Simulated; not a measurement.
## TlBi (model cell, started as wurtzite), mode at q = (0, -0.5, 0) of 18.6i cm⁻¹, pattern of space group no. 26: energy from the parent against largest atomic shift, fitted and tested on a withheld row

System: TlBi (model cell, started as wurtzite), mode at q = (0, -0.5, 0) of 18.6i cm⁻¹, pattern of space group no. 26, 4 Tl and 4 Bi in the cell. Cell as run: a = 4.844, b = 7.922, c = 8.390 Å, angles 90.0, 90.0, 90.0°, 8 atoms. From the study “TlBi (model cell, started as wurtzite): a soft mode frozen in”.

Method: DFT PBEsol, scalar-relativistic, plane waves, PAW. Settings shared by all rows: cutoff 420 eV, Methfessel-Paxton occupations, smearing width 0.2 eV. Each path keeps the symmetry of its pattern, so a lower phase may lie along a pattern not tried. Spin-orbit coupling is left out, which can matter for the heavy elements here. The starting cell was built on a prototype and not taken from a measurement, so the phase need not exist.

Results; the value marked ? is withheld:

| largest atomic shift (Å) | energy from the parent (meV/atom) |
| --- | --- |
| 0 | 0.00 |
| 0.04 | -0.15 |
| 0.08 | -0.60 |
| 0.14 | -1.67 |
| 0.22 | -3.34 |
| 0.32 | -4.03 |
| 0.45 | ? |
| 0.6 | 26.82 |

Q: Fit the rows given and predict the energy from the parent at largest atomic shift = 0.45 Å.

**Law.** Measured from the parent, where it is zero, the energy is expanded in even powers of the amplitude, as for a mode whose two signs are alike. In symbols, E = c2 u² + c4 u⁴ + c6 u⁶, with energy from the parent in meV/atom.

**Fit.** Least squares on 6 rows gives c2 = -97.1179, c4 = 598.725 and c6 = -338.911.

| largest atomic shift (Å) | computed | fit | computed − fit |
| --- | --- | --- | --- |
| 0.04 | -0.15 | -0.154 | 0.004 |
| 0.08 | -0.60 | -0.597 | -0.003 |
| 0.14 | -1.67 | -1.676 | 0.006 |
| 0.22 | -3.34 | -3.336 | -0.004 |
| 0.32 | -4.03 | -4.031 | 0.001 |
| 0.6 | 26.82 | 26.820 | 0.000 |

The quadratic term is negative, so the parent is unstable along this mode; the fit's minimum lies at u = 0.296 Å, 4.14 meV/atom down.

**Prediction.** At largest atomic shift = 0.45 Å the law predicts 2.071 meV/atom. The computed value is 2.41 meV/atom, 0.339 above the prediction. The row lies between fitted rows, so this is an interpolation. The miss is 97 times the rms residual of the fit, 0.003.

So the prediction fails: the law follows the fitted rows but not this one.

Measured cost of this study's runs, whether or not they are used above (PBEsol, TlBi, cutoff 420 eV), all on 4 threads of Arm Neoverse V2, shared host:

| run | atoms | k-mesh | q-mesh | runs | wall time |
| --- | --- | --- | --- | --- | --- |
| SCF | 4 | 6×6×2 | – | 1 | 1.3 s |
| cell relaxation | 4 | 12×12×6 | – | 2 | 28 to 32 s each |
| SCF | 4 | 12×12×6 | – | 1 | 13 s |
| DFPT phonons | 4 | 12×12×6 | – | 1 | 2.4 min |
| DFPT phonons | 4 | 12×12×6 | 2×2×1 | 1 | 4.6 min |
| SCF | 8 | 8×6×4 | – | 8 | 21 to 27 s each |

[Hosts, paths, dates, database ids (printed as entryN), source tags and the programs' standing remarks are cut or masked in the printed files.]
